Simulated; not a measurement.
# AlAs monolayer: modes against uniaxial strain along the armchair direction, normal to a, with the width clamped

Aim: how do the optical modes of AlAs monolayer shift and split under this strain?

Program: an electronic-structure code. Level of theory: DFT PBEsol, scalar-relativistic, plane waves, PAW; PAW set soft_1. Results are calculated unless marked as measured.

### Step 1. Starting point

The cell holds 2 atoms: 1 Al and 1 As. Its edges and angles: a = 4.070 Å, b = 4.070 Å, c = 24.700 Å, α = 90.0°, β = 90.0°, γ = 120.0°. Vacuum lies along c. The height across the vacuum is the one that the program set for its solve, not the one typed.

### Step 2. Relaxation

Harmonic phonons are second derivatives at a point where the forces vanish, and they are wanted at zero stress, so atoms and cell are relaxed first. The program lengthens the typed cell of 20.0 Å along the normal to 24.7 Å, as its cut-off of the electrostatics needs, and moves no atom.

The input, input.yaml:

```yaml
crystal:
  lattice:
    - [4.07, 0.0, 0.0]
    - [-2.035, 3.52472, 0.0]
    - [0.0, 0.0, 20.0]
  atoms:
    - { symbol: Al, position: [0.333333, 0.666667, 0.51125] }
    - { symbol: As, position: [0.666667, 0.333333, 0.48875] }
  periodic: [true, true, false]
kpoints:
  mp_grid: { grid: [9, 9, 1] }
hamiltonian:
  xc: pbesol
  pseudopotentials: { kind: paw, paw: { folder: soft_1 }, xc_functional: pbe }
scf:
  occupations: { method: gaussian, width: 0.02 }
output:
  forces: true
  stress: true
  eigenvalues: true
  write_density: true
  write_potential: true
  elf: true
  volumetric_format: npy
relax:
  adjacent_minimum: "off"
  f_tol: 0.005
  max_steps: 80
  cell: { stress_2d_tol: 0.02 }
```

The run is started by

```console
dft run input.yaml --threads 4 --pin off --max-ram 16384MiB --backend cpu --events-out ev --progress --plain --runs-dir out
```

Numbers of over 12 decimals in the logs are rounded to 6 here.

Log:

```text
Warning: crystal.periodic: the lattice vector that does not repeat stood 0.000° off the slab's normal, 20.000 Å along it as the deck builds it. The run solves the slab on a vector along the normal, 24.700 Å long, with every atom where it was (on the deck's vector they left 19.55 Å outside them, and the widest stretch free of ions among them is 0.45 Å). A fractional position that the run reports is one of the run's ce [...]
Warning: the atoms were moved onto the symmetric positions of the space group found under crystal.symmetry.tolerance 1.0e-5 (fractional; no operation is sought that the atoms, as they stand in a round, miss by more than twice it, and no atom is moved by as much as it), and the run uses the moved positions. Before a round's move an operation carried an atom to 4.07e-6 Å from where it should land, the largest such dist [...]
crystal.periodic: the lattice vector that does not repeat stood 0.000° off the slab's normal, 20.000 Å along it as the deck builds it. The run solves the slab on a vector along the normal, 24.700 Å long, with every atom where it was (on the deck's vector they left 19.55 Å outside them, and the widest stretch free of ions among them is 0.45 Å). A fractional position that the run reports is one of the run's cell, which [...]
Engine: dft, aarch64-unknown-linux-gnu
Pseudopotentials: kind: paw
Pseudopotential: Al, paw, valence charge 3, recommended cutoff 420 eV (normal), soft_1/Al.paw
Pseudopotential: As, paw, valence charge 15, recommended cutoff 420 eV (normal), soft_1/As.paw
Functional definition: PBEsol
  exchange = pbesol_x
  correlation = pbesol_c
Crystal: 2 atoms, lattice volume = 354.337 Å³
Basis set: ecut = 420 eV, 6887 PW (Γ), exchange–correlation on 60×60×360 points (8 copies of the dense FFT grid, shifted against one another)
Bands: 13, of which v1, the nominal top of the filled ones, is band 9 counted from 1 (8 counted from 0)
Symmetry: 6 space group operations
Space group: P3m1 (ITA 156), of the structure as read, at distance tolerance 7.1e-5 Å
k-points: 12 of 81 (time reversal used)
Non-local potential: Al, projectors of the file, l = 0: 2, l = 1: 2, l = 2: 1
Non-local potential: As, projectors of the file, l = 0: 2, l = 1: 2, l = 2: 3, l = 3: 1
PAW form: soft (Blöchl's): semilocal exchange-correlation on the pseudo side does not see the compensation charge
PAW frozen core: Al, regenerated for the run's functional, and the local potential with it (the file was generated under x = pbe(κ = 0.804, μ = 0.219515), c = pbe(β = 0.066725))
PAW frozen core: As, regenerated for the run's functional, and the local potential with it (the file was generated under x = pbe(κ = 0.804, μ = 0.219515), c = pbe(β = 0.066725))
PAW one-centre angular grid: Al, 110 points (default); XC on 64 Gauss nodes
PAW one-centre angular grid: As, 590 points (default); XC on 64 Gauss nodes
Initial density: superposition of atomic densities (neutral atoms: chi_scale 0, normalization atom)
Initial wavefunctions: pseudopotential atomic-orbital guess
Functional: x = pbesol(κ = 0.804, μ = 0.123457), c = pbesol(β = 0.046)
SCF iter   1: F=—  HF=-5337.796648 eV  |F-HF|=—  |Δ(HF+E_count)|=         —  Δρ=1.55e-2  dr2=1.76e0  ethr=3.10e-3  ⟨swp⟩=10.8  Hψ=1405  notcnv=0
preconditioner: auto → none  [insulator: Δε(μ)=1.896 eV  Ē_g=9.265 eV  σ=0.020 eV  W_gap=1.00  n_scr=12 (ndim 8)  ℏωp=5.6 eV  f_vac=0.772  D(μ)=0.00/eV (n_scr^D=0)  ε∞_Penn≈1.4]
SCF iter   2: F=—  HF=-5337.457643 eV  |F-HF|=—  |Δ(HF+E_count)|=   3.39e-1  Δρ=7.57e-3  dr2=8.38e-1  ethr=3.10e-3  ⟨swp⟩=4.2  Hψ=435  notcnv=0
SCF iter   3: F=—  HF=-5337.343526 eV  |F-HF|=—  |Δ(HF+E_count)|=   1.14e-1  Δρ=4.66e-3  dr2=2.84e-1  ethr=3.10e-3  ⟨swp⟩=4.0  Hψ=557  notcnv=0
SCF iter   4: F=—  HF=-5337.294012 eV  |F-HF|=—  |Δ(HF+E_count)|=   4.95e-2  Δρ=2.31e-3  dr2=4.35e-2  ethr=1.58e-3  ⟨swp⟩=3.3  Hψ=286  notcnv=0
SCF iter   5: F=—  HF=-5337.285096 eV  |F-HF|=—  |Δ(HF+E_count)|=   8.92e-3  Δρ=5.80e-4  dr2=1.74e-3  ethr=2.42e-4  ⟨swp⟩=3.3  Hψ=299  notcnv=0
SCF iter   6: F=—  HF=-5337.284750 eV  |F-HF|=—  |Δ(HF+E_count)|=   3.46e-4  Δρ=1.10e-4  dr2=7.78e-5  ethr=9.68e-6  ⟨swp⟩=2.5  Hψ=262  notcnv=0
SCF iter   7: F=—  HF=-5337.284750 eV  |F-HF|=—  |Δ(HF+E_count)|=   1.12e-8  Δρ=2.81e-5  dr2=3.31e-6  ethr=4.32e-7  ⟨swp⟩=2.6  Hψ=227  notcnv=0
SCF iter   8: F=-5337.284750 eV  HF=-5337.284750 eV  |F-HF|=6.79e-9  |Δ(HF+E_count)|=   3.41e-7  Δρ=3.67e-6  dr2=5.13e-8  ethr=5.56e-10  ⟨swp⟩=15.3  Hψ=1656  notcnv=0
SCF 1 converged in 8 iterations: F = -5337.284750 eV  dr2 = 5.13e-8
  greatest PAW one-centre occupation: 0.999 electrons in one spin orbital (limit 2), on the As atom at site 1 (counted from 0), in its partial waves of l = 2
relax step   1: F+E_penalty+E_count = -5337.28474964 eV  Δ(F+E_penalty+E_count) = +0.000e0 eV  max|allowed force component| = 8.880e-2 eV/Å  Δτ_max = 0.0000 Å  P = -0.964 N/m  Ω = 354.337 Å³  fix = [c, alpha, beta]  reactions: c -0.000 N/m  (8 SCF iters, dr2 threshold 1.00e-7 eV, accepted)
Crystal: 2 atoms, lattice volume = 349.597 Å³
Basis set: ecut = 420 eV, 6827 PW (Γ), exchange–correlation on 60×60×360 points (8 copies of the dense FFT grid, shifted against one another)
Initial density: handed on by an earlier stage of this run
Initial wavefunctions: those handed on with the density
iter 1 solved again at ethr=5.89e-6 eV; its pass at ethr=3.10e-3 eV (dr2=1.06e-3 eV) is discarded
SCF iter   1: F=—  HF=-5337.293755 eV  |F-HF|=—  |Δ(HF+E_count)|=         —  Δρ=3.78e-4  dr2=1.09e-3  ethr=5.89e-6  ⟨swp⟩=2.8  Hψ=1304  notcnv=0
preconditioner: auto → none  [insulator: Δε(μ)=1.737 eV  Ē_g=8.705 eV  σ=0.020 eV  W_gap=1.00  n_scr=12 (ndim 8)  ℏωp=5.6 eV  f_vac=0.791  D(μ)=0.00/eV (n_scr^D=0)  ε∞_Penn≈1.4]
SCF iter   2: F=—  HF=-5337.293410 eV  |F-HF|=—  |Δ(HF+E_count)|=   3.46e-4  Δρ=1.52e-4  dr2=2.95e-4  ethr=5.89e-6  ⟨swp⟩=2.8  Hψ=270  notcnv=0
SCF iter   3: F=—  HF=-5337.293390 eV  |F-HF|=—  |Δ(HF+E_count)|=   1.93e-5  Δρ=1.09e-4  dr2=2.92e-4  ethr=1.64e-6  ⟨swp⟩=2.9  Hψ=284  notcnv=0
SCF iter   4: F=—  HF=-5337.293334 eV  |F-HF|=—  |Δ(HF+E_count)|=   5.60e-5  Δρ=2.91e-5  dr2=3.06e-6  ethr=1.62e-6  ⟨swp⟩=2.1  Hψ=191  notcnv=0
SCF iter   5: F=—  HF=-5337.293340 eV  |F-HF|=—  |Δ(HF+E_count)|=   5.38e-6  Δρ=8.32e-6  dr2=2.46e-7  ethr=1.70e-8  ⟨swp⟩=3.2  Hψ=251  notcnv=0
SCF iter   6: F=-5337.293340 eV  HF=-5337.293340 eV  |F-HF|=1.23e-9  |Δ(HF+E_count)|=   2.83e-8  Δρ=1.36e-6  dr2=6.24e-9  ethr=1.11e-9  ⟨swp⟩=15.6  Hψ=1423  notcnv=0
SCF 2 converged in 6 iterations: F = -5337.293340 eV  dr2 = 6.24e-9
relax step   2: F+E_penalty+E_count = -5337.29333974 eV  Δ(F+E_penalty+E_count) = -8.590e-3 eV  max|allowed force component| = 4.598e-2 eV/Å  Δτ_max = 0.0020 Å  P = -0.404 N/m  Ω = 349.597 Å³  energy of the carried Pulay correction = +7.052e-5 eV  fix = [c, alpha, beta]  reactions: c -0.000 N/m  (6 SCF iters, dr2 threshold 2.00e-7 eV, accepted)
Crystal: 2 atoms, lattice volume = 346.336 Å³
Basis set: ecut = 420 eV, 6815 PW (Γ), exchange–correlation on 60×60×360 points (8 copies of the dense FFT grid, shifted against one another)
iter 1 solved again at ethr=2.88e-6 eV; its pass at ethr=3.10e-3 eV (dr2=5.19e-4 eV) is discarded
SCF iter   1: F=—  HF=-5337.295361 eV  |F-HF|=—  |Δ(HF+E_count)|=         —  Δρ=2.79e-4  dr2=5.23e-4  ethr=2.88e-6  ⟨swp⟩=2.9  Hψ=1288  notcnv=0
preconditioner: auto → none  [insulator: Δε(μ)=1.820 eV  Ē_g=8.750 eV  σ=0.020 eV  W_gap=1.00  n_scr=12 (ndim 8)  ℏωp=5.6 eV  f_vac=0.792  D(μ)=0.00/eV (n_scr^D=0)  ε∞_Penn≈1.4]
SCF iter   2: F=—  HF=-5337.295182 eV  |F-HF|=—  |Δ(HF+E_count)|=   1.79e-4  Δρ=1.02e-4  dr2=8.00e-5  ethr=2.88e-6  ⟨swp⟩=2.8  Hψ=244  notcnv=0
SCF iter   3: F=—  HF=-5337.295185 eV  |F-HF|=—  |Δ(HF+E_count)|=   3.74e-6  Δρ=6.96e-5  dr2=1.13e-4  ethr=4.44e-7  ⟨swp⟩=3.5  Hψ=302  notcnv=0
SCF iter   4: F=—  HF=-5337.295164 eV  |F-HF|=—  |Δ(HF+E_count)|=   2.09e-5  Δρ=1.93e-5  dr2=5.33e-6  ethr=4.44e-7  ⟨swp⟩=2.0  Hψ=185  notcnv=0
SCF iter   5: F=-5337.295163 eV  HF=-5337.295163 eV  |F-HF|=4.92e-9  |Δ(HF+E_count)|=   1.11e-6  Δρ=5.69e-6  dr2=1.06e-7  ethr=1.11e-9  ⟨swp⟩=14.3  Hψ=1588  notcnv=0
SCF 3 converged in 5 iterations: F = -5337.295163 eV  dr2 = 1.06e-7
relax step   3: F+E_penalty+E_count = -5337.29516339 eV  Δ(F+E_penalty+E_count) = -1.824e-3 eV  max|allowed force component| = 7.090e-3 eV/Å  Δτ_max = 0.0039 Å  P = +0.030 N/m  Ω = 346.336 Å³  energy of the carried Pulay correction = +1.196e-4 eV  fix = [c, alpha, beta]  reactions: c +0.000 N/m  (5 SCF iters, dr2 threshold 2.00e-7 eV, accepted)
[...]
relax step   4: F+E_penalty+E_count = -5337.29518883 eV  Δ(F+E_penalty+E_count) = -2.545e-5 eV  max|allowed force component| = 5.959e-3 eV/Å  Δτ_max = 0.0014 Å  P = +0.005 N/m  Ω = 346.603 Å³  energy of the carried Pulay correction = +1.156e-4 eV  fix = [c, alpha, beta]  reactions: c +0.000 N/m  (6 SCF iters, dr2 threshold 3.14e-9 eV, accepted)
[...]
relax step   5: F+E_penalty+E_count = -5337.29520569 eV  Δ(F+E_penalty+E_count) = -1.685e-5 eV  max|allowed force component| = 3.135e-4 eV/Å  Δτ_max = 0.0029 Å  P = +0.001 N/m  Ω = 346.789 Å³  energy of the carried Pulay correction = +1.128e-4 eV  fix = [c, alpha, beta]  reactions: c +0.000 N/m  (6 SCF iters, dr2 threshold 2.22e-9 eV, accepted)
Basis set: ecut = 420 eV, 6827 PW (Γ), exchange–correlation on 54×54×360 points (8 copies of the dense FFT grid, shifted against one another)
Initial wavefunctions: pseudopotential atomic-orbital guess (no wavefunctions were taken with the density)
iter 1 solved again at ethr=8.50e-7 eV; its pass at ethr=3.10e-3 eV (dr2=1.53e-4 eV) is discarded
SCF iter   1: F=—  HF=-5337.295116 eV  |F-HF|=—  |Δ(HF+E_count)|=         —  Δρ=5.37e-6  dr2=2.40e-8  ethr=8.50e-7  ⟨swp⟩=5.1  Hψ=1970  notcnv=0
eigensolver tolerance schedule: the retry pair's looser diagonalisation over-reported the residual by 6371.67 of it (diagonalisation noise at an unbounded share of the residual, at the tolerance the schedule requests for it); recorded, not acted on — ethr = c·dr2/N_el stays at c = 1.0e-1
preconditioner: auto → none  [insulator: Δε(μ)=1.803 eV  Ē_g=8.739 eV  σ=0.020 eV  W_gap=1.00  n_scr=12 (ndim 8)  ℏωp=5.6 eV  f_vac=0.792  D(μ)=0.00/eV (n_scr^D=0)  ε∞_Penn≈1.4]
SCF iter   2: F=—  HF=-5337.295107 eV  |F-HF|=—  |Δ(HF+E_count)|=   8.93e-6  Δρ=2.48e-6  dr2=1.88e-8  ethr=1.33e-10  ⟨swp⟩=4.4  Hψ=418  notcnv=0
SCF iter   3: F=—  HF=-5337.295107 eV  |F-HF|=—  |Δ(HF+E_count)|=   1.41e-8  Δρ=1.53e-6  dr2=3.58e-8  ethr=1.05e-10  ⟨swp⟩=2.8  Hψ=243  notcnv=0
SCF iter   4: F=—  HF=-5337.295107 eV  |F-HF|=—  |Δ(HF+E_count)|=   4.49e-9  Δρ=5.06e-7  dr2=2.09e-10  ethr=1.05e-10  ⟨swp⟩=2.1  Hψ=184  notcnv=0
SCF iter   5: F=—  HF=-5337.295107 eV  |F-HF|=—  |Δ(HF+E_count)|=  4.73e-10  Δρ=1.57e-7  dr2=2.04e-11  ethr=1.16e-12  ⟨swp⟩=3.8  Hψ=313  notcnv=0
SCF iter   6: F=-5337.295107 eV  HF=-5337.295107 eV  |F-HF|=2.73e-12  |Δ(HF+E_count)|=  7.00e-11  Δρ=1.86e-8  dr2=4.76e-13  ethr=1.00e-12  ⟨swp⟩=9.0  Hψ=1039  notcnv=0
SCF 6 converged in 6 iterations: F = -5337.295107 eV  dr2 = 4.76e-13
relax step   6: F+E_penalty+E_count = -5337.29510713 eV  Δ(F+E_penalty+E_count) = +9.855e-5 eV  max|allowed force component| = 3.082e-4 eV/Å  Δτ_max = 0.0000 Å  P = +0.000 N/m  Ω = 346.789 Å³  fix = [c, alpha, beta]  reactions: c +0.000 N/m  stress off target by 2.05e-4 N/m on what of the cell is left free  SCF on the basis re-selected at this cell (its energy is not comparable with the rows above)  (6 SCF iters)
basis re-selected at this cell: Δ(F+E_penalty+E_count) = +9.855e-5 eV, ΔP = -0.001 N/m vs the last step (what re-selecting the basis moved, of the pressure what is left beyond the Pulay correction that the steps carried, after the strain that the cell walked since its last selection, with what the two solves' SCF thresholds leave and, on support functions, any second-order correction that the steps lacked; it is no measure of the basis error at this ecutwfc). The dense FFT grid was sized anew with the basis: this SCF ran on 27×27×180 points, the steps before it on 30×30×180, so part of this shift can come from that change (see relax.cell in the input reference). [rest of the remark cut]
WARN: The input density's exchange-correlation potential varies sharply where the density is thin. Do not read a vacuum level from v_tot or v_xc, or from such a field of the output density. On a cell that repeats whose density bears no net charge and no dipole along the vacuum's axis use v_es (v_loc + v_h of the components); under efield.dipole_correction with no amplitude use v_es + v_field, which holds any external [...]
SCF converged after 6 iterations
Free energy (F): -5337.295107 eV
Harris-Foulkes:  -5337.295107 eV  (|F-HF|=2.73e-12)
Internal energy: -5337.295107 eV  (E = F + TS)
E sigma→0 (E₀):  -5337.295107 eV
Fermi energy:    -4.359620 eV
--- Per-component energies (eV) ---
  E_band       = -470.654209
  E_kinetic    = 118.793065
  E_local      = -13922.046090  (includes V_loc(G=0)·N_el)
  E_nonlocal   = -381.603645
  E_hartree    = 6966.031593
  E_xc         = -105.831254
  E_vxc        = -100.979484  (∫ρ·V_xc dr)
  E_paw        = -2427.973307  (= ΣΔE_a)
  E_vpaw       = -116.881250  (= ΣTr[D̂ρ^β])
  E_aug_tail   = -0.000009  (compensation charges beyond the density's cutoff)
  E_ewald      = 4414.348970
  E_core_change = 0.985569  (= ΣΔE_core)
  E_smearing   = -0.000000  (= −TS)
  E_closure    = -0.000000  (closes the sum)
  Σ components = -5337.295107   (vs F -5337.295107, Δ=0.00e0)
--- Forces (eV/Å), atoms counted from 1 ---
  atom   1  Al     0.00000000    -0.00000000    -0.00030806
  atom   2  As     0.00000000     0.00000000     0.00030833
  max |Σ_I F_I| component: 2.75e-7 eV/Å
--- 2D stress c σ (N/m, compression-positive) ---
        0.000205      -0.000000       0.000000
        0.000000       0.000205       0.000000
        0.000000       0.000000       0.000000
  P = ½ c Tr σ = 0.0002 N/m
--- Band table (eV; the first three rows and the last of 12) ---
  k-point 0: bands = [... 5 lower, -16.2088, -7.3348, -5.8214, -5.8214, -3.4582, -1.4277, -0.5077, -0.5077]
  k-point 1: bands = [... 5 lower, -16.1087, -7.3131, -6.6428, -5.9954, -2.7894, -1.2739 (-1.2741°), -0.5893, -0.0731]
  k-point 2: bands = [... 5 lower, -15.8278, -8.3149, -6.7420, -6.3660, -2.4651, -1.4475 (-1.4475°), 0.0560, 0.3072]
  k-point 11: bands = [... 5 lower, -14.8927, -10.2137, -8.5507, -5.2612, -3.0730, -0.2593, 1.0946, 1.6809]
  ° read free of the cell's end (the report's vacuum.weakly_bound_levels)
--- Relaxed structure (5 steps of the walk, 5 accepted, 1 SCFs on fresh bases) ---
  F+E_penalty+E_count = -5337.29510713 eV   max|allowed force component| = 3.082e-4 eV/Å   (the final SCF, on the basis selected at the relaxed cell)
  cell:  # Å, volume = 346.7891 Å³
    - [4.026419, -1.612766150529447e-18, 0]
    - [-2.013209, 3.486981, 0]
    - [0, 0, 24.7]
  atoms:
    - { symbol: Al, position: [0.333333, 0.666667, 0.413552] }
    - { symbol: As, position: [0.666667, 0.333333, 0.396164] }
```

The job ended after 13 s (4 threads of Arm Neoverse V1, shared host; peak memory 0.59 GiB; 48 s of CPU time).

Step by step:

```
step  energy less that of the first step (eV)  largest force component (eV/Å)  volume (Å³)
   1                                   0.0000                          0.0888       354.34
   2                                  -0.0086                          0.0460       349.60
   3                                  -0.0104                          0.0071       346.34
   4                                  -0.0104                          0.0060       346.60
   5                                  -0.0105                          0.0003       346.79
  6*                                  -0.0104                          0.0003       346.79
```

Relaxation steps marked * repeat the geometry before them on a plane-wave basis chosen anew for their cell, so energy and pressure can jump there.

Forces are held to the 6 operations that the run works with; a distortion that breaks them can't arise in this run.

```
cell as run  before  after  change
      a (Å)   4.070  4.026  -1.1 %
      b (Å)   4.070  4.026  -1.1 %
```

The atoms that moved most (Å, along periodic axes as changes of fractional coordinates times the final cell, across vacuum about the mean position):

```
atom     dx     dy      dz  length
 Al1  0.000  0.000  -0.010   0.010
 As2  0.000  0.000   0.010   0.010
```

The relaxed structure:

```
Al As
1.0
     4.02642    0.00000    0.00000
    -2.01321    3.48698    0.00000
     0.00000    0.00000   24.70000
Al As
1 1
Direct
  0.33333 0.66667 0.41355
  0.66667 0.33333 0.39616
```

This step gave:

* gap on the k-mesh: 1.803 eV
* area per atom: 7.02 Å²

ELF in the ac plane at fractional y = 0.333, with atoms of As within 0.2 Å of it. It is the smooth field of the valence electrons, not physical close to the nuclei.

Ten even steps from '_' (0.00) to '@' (0.76), each cell a mean:
```
____________________________
____________________________
____________________________
____________________________
____________________________
____________________________
____________________________
____________________________
____________________________
____________________________
____________________________
____________..............__
--::::::--==++**********++==
%%**==++%%@@@@%%######%%@@@@
%%**--==%%@@@@##--::::++%%@@
++::....==##@@@@@@@@@@@@@@%%
__________..--++******++==::
____________________________
____________________________
____________________________
____________________________
____________________________
____________________________
____________________________
```
Columns run along a (4.0 Å), rows up along c (24.7 Å). Atoms in or near the plane, at fractional coordinates: As at (0.67, 0.40).

Valence density in the ac plane at fractional y = 0.333, with atoms of As within 0.2 Å of it. It is the smooth field of the valence electrons, not physical close to the nuclei.

Ten steps, logarithmic in the rise over the least value, from '0' (0 e/Å³) to '9' (23 e/Å³), each cell a mean:
```
00000000000000
00000000000000
00000000000000
00000000000000
00000000000000
00000000000000
00000000000000
00000000000000
00000000000000
00000000000000
00000000000000
00000000000000
00000000000000
10001112343211
11001124899622
00000011222110
00000000000000
00000000000000
00000000000000
00000000000000
00000000000000
00000000000000
00000000000000
00000000000000
```
Columns run along a (4.0 Å), rows up along c (24.7 Å). Atoms in or near the plane, at fractional coordinates: As at (0.67, 0.40).

Electrostatic potential energy in the ac plane at fractional y = 0.333, with atoms of As within 0.2 Å of it. With pseudopotentials it is smooth inside the atoms' cores, unlike the true potential.

Ten even steps from '_' (-8.7 eV) to '@' (0.4 eV), each cell a mean:
```
@@@@@@@@@@@@@@@@@@@@@@@@@@@@
@@@@@@@@@@@@@@@@@@@@@@@@@@@@
@@@@@@@@@@@@@@@@@@@@@@@@@@@@
@@@@@@@@@@@@@@@@@@@@@@@@@@@@
@@@@@@@@@@@@@@@@@@@@@@@@@@@@
@@@@@@@@@@@@@@@@@@@@@@@@@@@@
@@@@@@@@@@@@@@@@@@@@@@@@@@@@
@@@@@@@@@@@@@@@@@@@@@@@@@@@@
@@@@@@@@@@@@@@@@@@@@@@@@@@@@
@@@@@@@@@@@@@@@@@@@@@@@@@@@@
@@@@@@@@@@@@@@@@@@@@@@@@@@@@
@@%%%%%%@@@@@@@@@@@@@@@@@@@@
%%%%####%%%%@@@@@@@@@@@@@@%%
++==----==++--::::::::::--++
====----==::____**%%##..__..
%%%%%%%%%%%%**++------==**##
@@@@@@@@@@@@@@@@@@@@@@@@@@@@
@@@@@@@@@@@@@@@@@@@@@@@@@@@@
@@@@@@@@@@@@@@@@@@@@@@@@@@@@
@@@@@@@@@@@@@@@@@@@@@@@@@@@@
@@@@@@@@@@@@@@@@@@@@@@@@@@@@
@@@@@@@@@@@@@@@@@@@@@@@@@@@@
@@@@@@@@@@@@@@@@@@@@@@@@@@@@
@@@@@@@@@@@@@@@@@@@@@@@@@@@@
```
Columns run along a (4.0 Å; values clipped at the 3rd and 97th percentile), rows up along c (24.7 Å). Atoms in or near the plane, at fractional coordinates: As at (0.67, 0.40).

(Continued in part 2 of 3.)

[Logs are printed without paths, hosts, clocks, repeated set-up lines and the standing remarks that a program may print on its own settings, such as how far it seeks lower states.]

[Hosts, paths, dates, database ids (printed as entryN), source tags and the programs' standing remarks are cut or masked in the printed files.]
